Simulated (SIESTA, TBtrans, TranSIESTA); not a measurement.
# Green-function transport: Au(111) with the stacking steps - + -, part 2 of 4

A study of how the conductance of Au(111) with the stacking steps - + - changes with the level of theory. The current runs along the third cell vector; the first and last atoms are layers of the leads.

SIESTA 5.4.2, TranSIESTA 5.4.2 and TBtrans 5.4.2; PBE, numerical atomic orbitals (DZP), PseudoDojo norm-conserving files converted to PSML; other levels are named step by step (the session's first sound run).

So far. Step 2 (One principal layer of the lead): SIESTA lists orbital radii in bohr. The longest on the lead's atoms, 6.13 bohr, is 3.24 Å, so two such orbitals overlap up to 6.49 Å; the nearest atoms of layers two apart are 9.78 Å apart. The projectors of the pseudopotentials let the Hamiltonian reach a little farther than the overlap. Step 3 (Self-consistent junction, 0 V, case PBE, DZP): The open region is not held to a fixed charge; it ends 0.0016 electron over neutrality, which is small.

## Step 4: Transmission at zero bias, case PBE, DZP

This step: PBE, numerical atomic orbitals (DZP), PseudoDojo norm-conserving files converted to PSML; open system by non-equilibrium Green functions (TBtrans 5.4.2).

With the Hamiltonian fixed, the transmission follows on an energy grid along the real axis; no further self-consistency is needed.

The input, TBT.fdf:

```
TS.Voltage 0 eV
%block TBT.k
  18 0 0 0.0
  0 18 0 0.0
  0 0 1 0.0
%endblock TBT.k
%block TBT.Contour.line
  from -1.02 eV to 1.02 eV
  delta 0.04 eV
  method mid-rule
%endblock TBT.Contour.line
TBT.T.Bulk true
TBT.DOS.Gf true
TBT.T.Eig 0
TBT.Elecs.Eta 0.0001 eV
%include DEV.fdf
```

Run with:

```
$ OMP_NUM_THREADS=1 mpirun -n 4 tbtrans TBT.fdf > dzp.tbt0.out
```

The program printed:

```text
[set-up: chosen lines alone; mixer, timer, moment and ruler lines and repeats of a warning are left out throughout]
                           *  WELCOME TO TBtrans  *
reinit: Reading from file TBT.fdf
reinit: System Label: DEV
tbt: Number of transport k-points = 164
tbt: Electronic temperature (reference)             =  300.0000 K
tbt: No applied bias
tbt:           >> Electrodes <<
tbt: >> Left
tbt:   Chemical shift                               =    0.000000 eV
tbt:   Electronic temperature                       =  300.000000 K
tbt:   Electrode self-energy imaginary Eta          =  0.1000E-03 eV
tbt: >> Right
tbt:   Chemical shift                               =    0.000000 eV
tbt:   Electronic temperature                       =  300.000000 K
tbt:   Electrode self-energy imaginary Eta          =  0.1000E-03 eV
ts:              >> TBtrans contour <<
 Left principal cell is perfect!
 Right principal cell is perfect!
Region (10): [A]-device
  [ 4 -- 13 ]
  [ 1 -- 3 ]
  [ 4 -- 5 ]
  [ 14 -- 16 ]
  [ 12 -- 13 ]
Region (6): [TRI] device region
tbt: [memory] sum of electrode and sparse: 3.957 MB
tbt: Estimated file size of DEV.TBT.nc: 9.804 MB
[...]
Currents (ensure entire Fermi function window):
Left -> Right, V [V] / I [A]:  0.00000     V /  0.00000     A
Left -> Right, V [V] / P [W]:  0.00000     V /  0.00000     W
```

Elapsed: 43 s, on 4 MPI ranks of Arm Neoverse V2, shared host; peak memory 0.18 GiB.

This step gave:

```yaml
transmission_at_the_fermi_level: 0.7646
open_channels_of_the_lead: 0.8053
conductance: 0.7650 G₀
conductance_per_area: 7.87e14 S/m²
```

One spin. Transmission against energy, zero at the Fermi level:

energy (eV), transmission and a bar from the least value:
```
   -1.000      0.646 
   -0.960      0.647 
   -0.880      0.648 
   -0.840      0.650 
   -0.800      0.652 #
   -0.720      0.657 #
   -0.680      0.654 #
   -0.640      0.665 ##
   -0.560      0.660 ##
   -0.520      0.661 ##
   -0.440      0.663 ##
   -0.400      0.664 ##
   -0.360      0.666 ###
   -0.280      0.718 #########
   -0.240      0.738 ############
   -0.200      0.746 #############
   -0.120      0.755 ##############
   -0.080      0.765 ###############
   -0.040      0.766 ###############
    0.000      0.765 ###############
    0.040      0.762 ###############
    0.080      0.768 ################
    0.120      0.796 ###################
    0.200      0.788 ##################
    0.240      0.788 ##################
    0.280      0.792 ###################
    0.360      0.794 ###################
    0.400      0.796 ###################
    0.440      0.798 ####################
    0.520      0.783 ##################
    0.560      0.796 ###################
    0.640      0.834 ########################
    0.680      0.839 #########################
    0.720      0.837 #########################
    0.800      0.862 ############################
    0.840      0.871 #############################
    0.880      0.877 ##############################
    0.960      0.878 ##############################
    1.000      0.877 ##############################
```

At the mean Fermi level; k in fractions of b1, b2. Transmission by k, the first 40 of 164 rows:

```tsv
k1	k2	weight	t
-0.4444	3.44e-17	0.006173	0.9984
-0.3889	3.08e-17	0.006173	0.9998
-0.3333	-7.27e-19	0.006173	0.9998
-0.2778	3.47e-17	0.006173	0.9997
-0.2222	1.72e-17	0.006173	0.9998
-0.1667	-3.63e-19	0.006173	0.9998
-0.1111	8.59e-18	0.006173	0.9995
-0.05556	4.30e-18	0.006173	6.52e-9
0	0	0.003086	8.36e-11
0.5	-3.06e-17	0.003086	0.1802
-0.4444	0.05556	0.006173	0.1292
-0.3889	0.05556	0.006173	0.9996
-0.3333	0.05556	0.006173	0.9999
-0.2778	0.05556	0.006173	0.9997
-0.2222	0.05556	0.006173	0.9998
-0.1667	0.05556	0.006173	0.9998
-0.1111	0.05556	0.006173	0.9997
-0.05556	0.05556	0.006173	0.9991
0	0.05556	0.006173	6.52e-9
0.05556	0.05556	0.006173	6.52e-9
0.1111	0.05556	0.006173	0.9991
0.1667	0.05556	0.006173	0.9997
0.2222	0.05556	0.006173	0.9999
0.2778	0.05556	0.006173	0.9998
0.3333	0.05556	0.006173	0.9997
0.3889	0.05556	0.006173	0.9999
0.4444	0.05556	0.006173	0.9995
0.5	0.05556	0.006173	0.1293
-0.4444	0.1111	0.006173	2.07e-14
-0.3889	0.1111	0.006173	0.9764
-0.3333	0.1111	0.006173	0.9999
-0.2778	0.1111	0.006173	0.9997
-0.2222	0.1111	0.006173	0.9996
-0.1667	0.1111	0.006173	0.9998
-0.1111	0.1111	0.006173	0.9999
-0.05556	0.1111	0.006173	0.9997
0	0.1111	0.006173	0.9995
0.05556	0.1111	0.006173	0.9991
0.1111	0.1111	0.006173	0.9995
0.1667	0.1111	0.006173	0.9997
```

Mulliken DOS an atom, one spin over height of the atomic layer and energy from the Fermi level.

Values in states/eV, 22 rows by 10 columns, each cell a mean:
```
0.145 0.134 0.129 0.136 0.136 0.129 0.134 0.132 0.130 0.144
0.148 0.141 0.144 0.156 0.157 0.145 0.141 0.136 0.135 0.150
0.166 0.164 0.171 0.171 0.171 0.170 0.162 0.153 0.145 0.153
0.188 0.177 0.169 0.157 0.157 0.169 0.177 0.182 0.182 0.187
0.192 0.174 0.157 0.142 0.141 0.155 0.170 0.182 0.182 0.181
0.136 0.118 0.109 0.100 0.100 0.109 0.118 0.127 0.132 0.144
0.125 0.114 0.110 0.103 0.103 0.110 0.114 0.115 0.116 0.125
0.123 0.116 0.113 0.111 0.111 0.113 0.115 0.113 0.113 0.123
0.124 0.120 0.118 0.117 0.117 0.118 0.120 0.114 0.114 0.125
0.129 0.131 0.134 0.161 0.161 0.134 0.130 0.119 0.118 0.129
0.132 0.137 0.161 0.192 0.192 0.162 0.137 0.124 0.122 0.135
0.145 0.144 0.151 0.154 0.154 0.151 0.144 0.138 0.132 0.138
0.165 0.174 0.192 0.197 0.198 0.193 0.174 0.160 0.152 0.156
0.219 0.220 0.217 0.194 0.193 0.214 0.215 0.213 0.198 0.182
0.244 0.210 0.180 0.148 0.151 0.195 0.243 0.307 0.354 0.369
0.114 0.102 0.097 0.086 0.087 0.097 0.103 0.111 0.117 0.125
0.103 0.096 0.094 0.088 0.088 0.094 0.096 0.097 0.098 0.106
0.104 0.100 0.098 0.100 0.100 0.098 0.099 0.098 0.095 0.102
0.111 0.106 0.114 0.118 0.118 0.114 0.105 0.105 0.106 0.111
0.127 0.121 0.120 0.109 0.109 0.120 0.121 0.122 0.127 0.131
0.138 0.141 0.137 0.126 0.126 0.137 0.141 0.133 0.132 0.138
0.182 0.201 0.202 0.257 0.257 0.203 0.201 0.178 0.158 0.165
```
Columns: height of the atomic layer (Å) from 8.43 to 30.1; rows upwards: energy from the Fermi level (eV) from -1 to 1.

One spin. The open channels of the lead by energy, zero at the Fermi level:

energy (eV), open channels of the lead and a bar from the least value:
```
   -1.000      0.669 
   -0.920      0.669 
   -0.880      0.670 
   -0.800      0.670 
   -0.720      0.670 
   -0.640      0.670 
   -0.600      0.676 #
   -0.520      0.676 #
   -0.440      0.713 ######
   -0.360      0.750 ###########
   -0.320      0.803 ###################
   -0.240      0.824 ######################
   -0.160      0.824 ######################
   -0.120      0.805 ###################
   -0.040      0.805 ###################
    0.000      0.805 ###################
    0.040      0.805 ###################
    0.120      0.805 ###################
    0.160      0.805 ###################
    0.240      0.805 ###################
    0.320      0.805 ###################
    0.360      0.805 ###################
    0.440      0.805 ###################
    0.520      0.805 ###################
    0.600      0.861 ###########################
    0.640      0.861 ###########################
    0.720      0.879 ##############################
    0.800      0.879 ##############################
    0.880      0.879 ##############################
    0.920      0.879 ##############################
    1.000      0.879 ##############################
```

One spin; device region. Table of density of states, device by energy, zero at the Fermi level; read off at these points:

```tsv
energy (eV)	density of states, device (states/eV)
-1.000	2.51
-0.920	1.45
-0.880	1.33
-0.800	1.23
-0.720	1.10
-0.640	1.06
-0.600	0.970
-0.520	0.935
-0.440	1.01
-0.360	1.24
-0.320	3.28
-0.240	2.06
-0.160	1.90
-0.120	1.65
-0.040	1.43
0.000	1.37
0.040	1.38
0.080	1.70
0.120	1.41
0.160	1.24
0.240	1.17
0.320	1.14
0.360	1.13
0.440	1.15
0.520	1.15
0.600	1.87
0.640	1.61
0.720	1.88
0.800	1.59
0.880	1.45
0.920	1.40
1.000	1.33
```

The conductance is 0.765 G0. By hand: With G0 = 2e²/h = 77.48 µS, G = 0.765 × 77.48 µS = 59.3 µS, a resistance of 16.9 kΩ a cell. Per area that is a resistance of 0.00127 Ω µm², or 0.0637 fΩ m² once the contact resistance of the lead's 0.8054 channels (thermal mean) is taken off.

## Step 5: Self-consistent junction, 0 V, case basis SZP

This step: PBE, numerical atomic orbitals (SZP), PseudoDojo norm-conserving files converted to PSML; open system by non-equilibrium Green functions (TranSIESTA 5.4.2).

Changed here: basis SZP. A smaller basis is cheaper as a rule and a larger one more complete; the conductance shows what that is worth. The electrode was run again at this level first.

The input, DEV.fdf:

```
SystemLabel DEV
NumberOfAtoms 16
NumberOfSpecies 1
%block ChemicalSpeciesLabel
  1 79 Au
%endblock ChemicalSpeciesLabel
LatticeConstant 1.0 Ang
%block LatticeVectors
  2.948635 0.000000 0.000000
  1.474318 2.553593 0.000000
  0.000000 0.000000 38.520810
%endblock LatticeVectors
AtomicCoordinatesFormat Ang
%block AtomicCoordinatesAndAtomicSpecies
  0.000000 0.000000 1.203775 1
  1.474318 0.851198 3.611326 1
  2.948635 1.702395 6.018877 1
  0.000000 0.000000 8.426427 1
  1.474318 0.851198 10.833978 1
  2.948635 1.702395 13.241528 1
  1.474318 0.851198 15.649079 1
  2.948635 1.702395 18.056630 1
  1.474318 0.851198 20.464180 1
  2.948635 1.702395 22.871731 1
  0.000000 0.000000 25.279282 1
  1.474318 0.851198 27.686832 1
  2.948635 1.702395 30.094383 1
  0.000000 0.000000 32.501933 1
  1.474318 0.851198 34.909484 1
  2.948635 1.702395 37.317035 1
%endblock AtomicCoordinatesAndAtomicSpecies
XC.Functional GGA
XC.Authors PBE
PAO.BasisSize SZP
PAO.EnergyShift 0.01 Ry
PAO.SplitNorm 0.15
Mesh.Cutoff 300 Ry
ElectronicTemperature 300 K
Spin non-polarized
MaxSCFIterations 200
SCF.MustConverge true
SCF.DM.Tolerance 0.002
SCF.H.Tolerance 0.03 eV
TS.SCF.DM.Tolerance 0.0001
TS.SCF.H.Tolerance 2.205e-04 Ry
SCF.Mixer.Method Pulay
SCF.Mixer.Weight 0.05
SCF.Mixer.History 10
WriteMullikenPop 1
%block kgrid.MonkhorstPack
  10 0 0 0.0
  0 10 0 0.0
  0 0 2 0.0
%endblock kgrid.MonkhorstPack
%block TS.Elecs
  Left
  Right
%endblock TS.Elecs
%block TS.Elec.Left
  HS ELEC.TSHS
  DM-init bulk
  chemical-potential Left
  semi-inf-direction -A3
  electrode-position 1
  bulk true
  Eta 0.0001 eV
  Out-of-core true
  tbt.Out-of-core false
%endblock TS.Elec.Left
%block TS.Elec.Right
  HS ELEC.TSHS
  DM-init bulk
  chemical-potential Right
  semi-inf-direction +A3
  electrode-position end -1
  bulk true
  Eta 0.0001 eV
  Out-of-core true
  tbt.Out-of-core false
%endblock TS.Elec.Right
%block TS.ChemPots
  Left
  Right
%endblock TS.ChemPots
%block TS.ChemPot.Left
  mu V/2
  contour.eq
    begin
      C-Left
      T-Left
    end
%endblock TS.ChemPot.Left
%block TS.Contour.C-Left
  part circle
  from -130.0 eV + V/2 to -10 kT + V/2
  points 40
  method g-legendre
%endblock TS.Contour.C-Left
%block TS.Contour.T-Left
  part tail
  from prev to inf
  points 10
  method g-fermi
%endblock TS.Contour.T-Left
%block TS.ChemPot.Right
  mu -V/2
  contour.eq
    begin
      C-Right
      T-Right
    end
%endblock TS.ChemPot.Right
%block TS.Contour.C-Right
  part circle
  from -130.0 eV - V/2 to -10 kT - V/2
  points 40
  method g-legendre
%endblock TS.Contour.C-Right
%block TS.Contour.T-Right
  part tail
  from prev to inf
  points 10
  method g-fermi
%endblock TS.Contour.T-Right
TS.Elecs.Neglect.Principal true
TS.Contours.Eq.Pole 2.5 eV
%block TS.Contours.nEq
  neq
%endblock TS.Contours.nEq
%block TS.Contour.nEq.neq
  part line
  from -|V|/2 - 5 kT to |V|/2 + 5 kT
  delta 0.02 eV
  method mid-rule
%endblock TS.Contour.nEq.neq
Diag.ParallelOverK true
SaveElectrostaticPotential true
DM.UseSaveDM true
SolutionMethod transiesta
TS.Voltage 0 eV
TS.SCF.dQ.Converge false
TS.Contours.nEq.Eta 0.005 eV
```

Run with:

```
$ OMP_NUM_THREADS=1 mpirun -n 4 siesta DEV.fdf > szp.scf0.out
```

The program printed:

```text
[...]
initatomlists: Number of atoms, orbitals, and projectors:     16   208   400
siesta: k-grid: Number of k-points = 116
ts: Voltage                                         =    0.0000 Volts
Attempting to read DM, EDM from TSDE file... Failed...
Attempting to read DM from file... Failed...
InitMesh: MESH = 30 x 30 x 432 = 388800
[...]
iscf     Eharris(eV)        E_KS(eV)     FreeEng(eV)     dDmax    Ef(eV) dHmax(eV)
[...]
ts-scf:   10   -71805.083199   -71805.081827   -71805.081827  0.000089 -2.847316  0.038055
[...]
ts-scf:   12   -71805.093297   -71805.081526   -71805.081526  0.000161 -2.847316  0.003616
ts-q:   189.454    56.454     0.547    56.454     0.547  0.183E-02
ts-scf:   13   -71805.082187   -71805.081825   -71805.081825  0.000005 -2.847316  0.000875
[...]
SCF Convergence by DM+H criterion
max |DM_out - DM_in|         :     0.0000052141
max |H_out - H_in|      (eV) :     0.0008748243
     Q(TS) - Q(dev)          :     0.0018340141
SCF cycle converged after 13 iterations
Total charge                  [Q]  :    304.00183
Excess charge                [dQ]  :  1.83401E-03
siesta:         Total =  -64495.999502
siesta:         Fermi =      -2.847316
Job completed
```

Wall time 52 s (4 MPI ranks); peak memory 0.78 GiB.

The open region is not held to a fixed charge; it ends 0.0018 electron over neutrality, which is small.

## Step 6: Transmission at zero bias, case basis SZP

This step: PBE, numerical atomic orbitals (SZP), PseudoDojo norm-conserving files converted to PSML; open system by non-equilibrium Green functions (TBtrans 5.4.2).

TBT.fdf is that of step 4.

Run with:

```
$ OMP_NUM_THREADS=1 mpirun -n 4 tbtrans TBT.fdf > szp.tbt0.out
```

The program printed:

```text
[set-up: chosen lines alone; mixer, timer, moment and ruler lines and repeats of a warning are left out throughout]
                           *  WELCOME TO TBtrans  *
reinit: Reading from file TBT.fdf
reinit: System Label: DEV
tbt: Number of transport k-points = 164
tbt: Electronic temperature (reference)             =  300.0000 K
tbt: No applied bias
tbt:           >> Electrodes <<
tbt: >> Left
tbt:   Chemical shift                               =    0.000000 eV
tbt:   Electronic temperature                       =  300.000000 K
[...]
tbt:   Electronic temperature                       =  300.000000 K
tbt:   Electrode self-energy imaginary Eta          =  0.1000E-03 eV
ts:              >> TBtrans contour <<
 Left principal cell is perfect!
 Right principal cell is perfect!
Region (10): [A]-device
  [ 4 -- 13 ]
  [ 1 -- 3 ]
  [ 4 -- 5 ]
  [ 14 -- 16 ]
  [ 12 -- 13 ]
Region (6): [TRI] device region
tbt: [memory] sum of electrode and sparse: 2.417 MB
tbt: Estimated file size of DEV.TBT.nc: 6.741 MB
[...]
Currents (ensure entire Fermi function window):
Left -> Right, V [V] / I [A]:  0.00000     V /  0.00000     A
Left -> Right, V [V] / P [W]:  0.00000     V /  0.00000     W
```

It took 18 s on 4 MPI ranks; peak memory 0.18 GiB.

One spin. The transmission by energy, zero at the Fermi level:

```tsv
energy (eV)	transmission
-1.000	0.649
-0.920	0.650
-0.800	0.655
-0.720	0.651
-0.600	0.661
-0.520	0.661
-0.440	0.664
-0.320	0.691
-0.240	0.744
-0.160	0.748
-0.040	0.764
0.000	0.761
0.040	0.764
0.080	0.797
0.160	0.788
0.240	0.790
0.320	0.792
0.440	0.780
0.520	0.784
0.600	0.785
0.720	0.787
0.800	0.854
0.920	0.876
1.000	0.874
```

The conductance is 0.766 G0, within 0.5 % of that of the case PBE, DZP. Per area that is a resistance of 0.00127 Ω µm², or 0.0620 fΩ m² once the contact resistance of the lead's 0.8053 channels (thermal mean) is taken off.

## Step 7: The junction at zero bias, case periodic cell

This step: PBE, numerical atomic orbitals (DZP), PseudoDojo norm-conserving files converted to PSML; periodic run of the junction (SIESTA 5.4.2).

Changed here: periodic cell. A periodic run needs no contour and no self-energies in its cycle; at zero bias it agrees with the open one where the leads screen well.

Edit DEV.fdf of step 5 so:

```diff
@@ -33,3 +33,3 @@
 XC.Authors PBE
-PAO.BasisSize SZP
+PAO.BasisSize DZP
 PAO.EnergyShift 0.01 Ry
@@ -41,6 +41,4 @@
 SCF.MustConverge true
-SCF.DM.Tolerance 0.002
-SCF.H.Tolerance 0.03 eV
-TS.SCF.DM.Tolerance 0.0001
-TS.SCF.H.Tolerance 2.205e-04 Ry
+SCF.DM.Tolerance 0.0001
+SCF.H.Tolerance 0.001 eV
 SCF.Mixer.Method Pulay
@@ -138,5 +136,3 @@
 DM.UseSaveDM true
-SolutionMethod transiesta
-TS.Voltage 0 eV
-TS.SCF.dQ.Converge false
-TS.Contours.nEq.Eta 0.005 eV
+SolutionMethod diagon
+TS.HS.Save true
```

Run with:

```
$ OMP_NUM_THREADS=1 mpirun -n 4 siesta DEV.fdf > periodic.scf0.out
```

The program printed:

```text
[...]
initatomlists: Number of atoms, orbitals, and projectors:     16   304   400
siesta: k-grid: Number of k-points = 116
Attempting to read DM from file... Failed...
InitMesh: MESH = 30 x 30 x 432 = 388800
[...]
iscf     Eharris(eV)        E_KS(eV)     FreeEng(eV)     dDmax    Ef(eV) dHmax(eV)
[...]
scf:   21   -64503.558603   -64503.558605   -64503.572275  0.000033 -1.584816  0.003357
   scf:   22   -64503.558599   -64503.558602   -64503.572276  0.000105 -1.584749  0.004996
   scf:   23   -64503.558602   -64503.558602   -64503.572276  0.000038 -1.584843  0.001094
   scf:   24   -64503.558602   -64503.558602   -64503.572276  0.000010 -1.584881  0.000506
[...]
SCF Convergence by DM+H criterion
max |DM_out - DM_in|         :     0.0000098974
max |H_out - H_in|      (eV) :     0.0005063559
SCF cycle converged after 24 iterations
siesta:         Total =  -64503.558602
siesta:         Fermi =      -1.584881
Job completed
```

Elapsed: 75 s, on 4 MPI ranks; peak memory 0.85 GiB.

Counted from each run's Fermi level, the end layer's on-site energies lie 0.011 eV from those of the bulk electrode, a small step on average.

## Step 8: T(E) at 0 V, case periodic cell

This step: PBE, numerical atomic orbitals (DZP), PseudoDojo norm-conserving files converted to PSML; Hamiltonian of the periodic cell between leads' self-energies (TBtrans 5.4.2).

Edit TBT.fdf of step 6 so:

```diff
@@ -1,2 +1,3 @@
 TS.Voltage 0 eV
+TBT.HS DEV.TSHS
 %block TBT.k
```

Run with:

```
$ OMP_NUM_THREADS=1 mpirun -n 4 tbtrans TBT.fdf > periodic.tbt0.out
```

The program printed:

```text
[set-up: chosen lines alone; mixer, timer, moment and ruler lines and repeats of a warning are left out throughout]
                           *  WELCOME TO TBtrans  *
reinit: Reading from file TBT.fdf
reinit: System Label: DEV
tbt: Number of transport k-points = 164
tbt: Electronic temperature (reference)             =  300.0000 K
tbt: No applied bias
tbt:           >> Electrodes <<
tbt: >> Left
tbt:   Chemical shift                               =    0.000000 eV
tbt:   Electronic temperature                       =  300.000000 K
[...]
tbt:   Electronic temperature                       =  300.000000 K
tbt:   Electrode self-energy imaginary Eta          =  0.1000E-03 eV
ts:              >> TBtrans contour <<
 Left principal cell is perfect!
 Right principal cell is perfect!
Region (10): [A]-device
  [ 4 -- 13 ]
  [ 1 -- 3 ]
  [ 4 -- 5 ]
  [ 14 -- 16 ]
  [ 12 -- 13 ]
Region (6): [TRI] device region
tbt: [memory] sum of electrode and sparse: 3.957 MB
tbt: Estimated file size of DEV.TBT.nc: 9.804 MB
[...]
Currents (ensure entire Fermi function window):
Left -> Right, V [V] / I [A]:  0.00000     V /  0.00000     A
Left -> Right, V [V] / P [W]:  0.00000     V /  0.00000     W
```

It took 42 s on 4 MPI ranks; peak memory 0.19 GiB.

One spin. Transmission against energy, zero at the Fermi level:

```tsv
energy (eV)	transmission
-1.000	0.649
-0.960	0.647
-0.880	0.648
-0.840	0.650
-0.800	0.653
-0.720	0.657
-0.680	0.654
-0.640	0.665
-0.560	0.660
-0.520	0.661
-0.440	0.663
-0.400	0.665
-0.360	0.666
-0.280	0.721
-0.240	0.739
-0.200	0.747
-0.120	0.757
-0.080	0.766
-0.040	0.766
0.000	0.764
0.040	0.761
0.080	0.772
0.120	0.795
0.200	0.788
0.240	0.788
0.280	0.792
0.360	0.794
0.400	0.796
0.440	0.798
0.520	0.783
0.560	0.797
0.640	0.834
0.680	0.839
0.720	0.838
0.800	0.863
0.840	0.872
0.880	0.877
0.960	0.878
1.000	0.877
```

The conductance is 0.765 G0, within 0.5 % of that of the case PBE, DZP. Per area that is a resistance of 0.00127 Ω µm², or 0.0633 fΩ m² once the contact resistance of the lead's 0.8054 channels (thermal mean) is taken off.

[end of part 2 of 4]

[Logs are printed without paths, hosts, clocks, repeated set-up lines and the standing remarks that a program may print on its own settings, such as how far it seeks lower states.]

[Hosts, paths, dates, database ids (printed as entryN), source tags and the programs' standing remarks are cut or masked in the printed files.]

[The hand estimate by Mott's formula is printed only where it lies within 25 % of the full integral.]
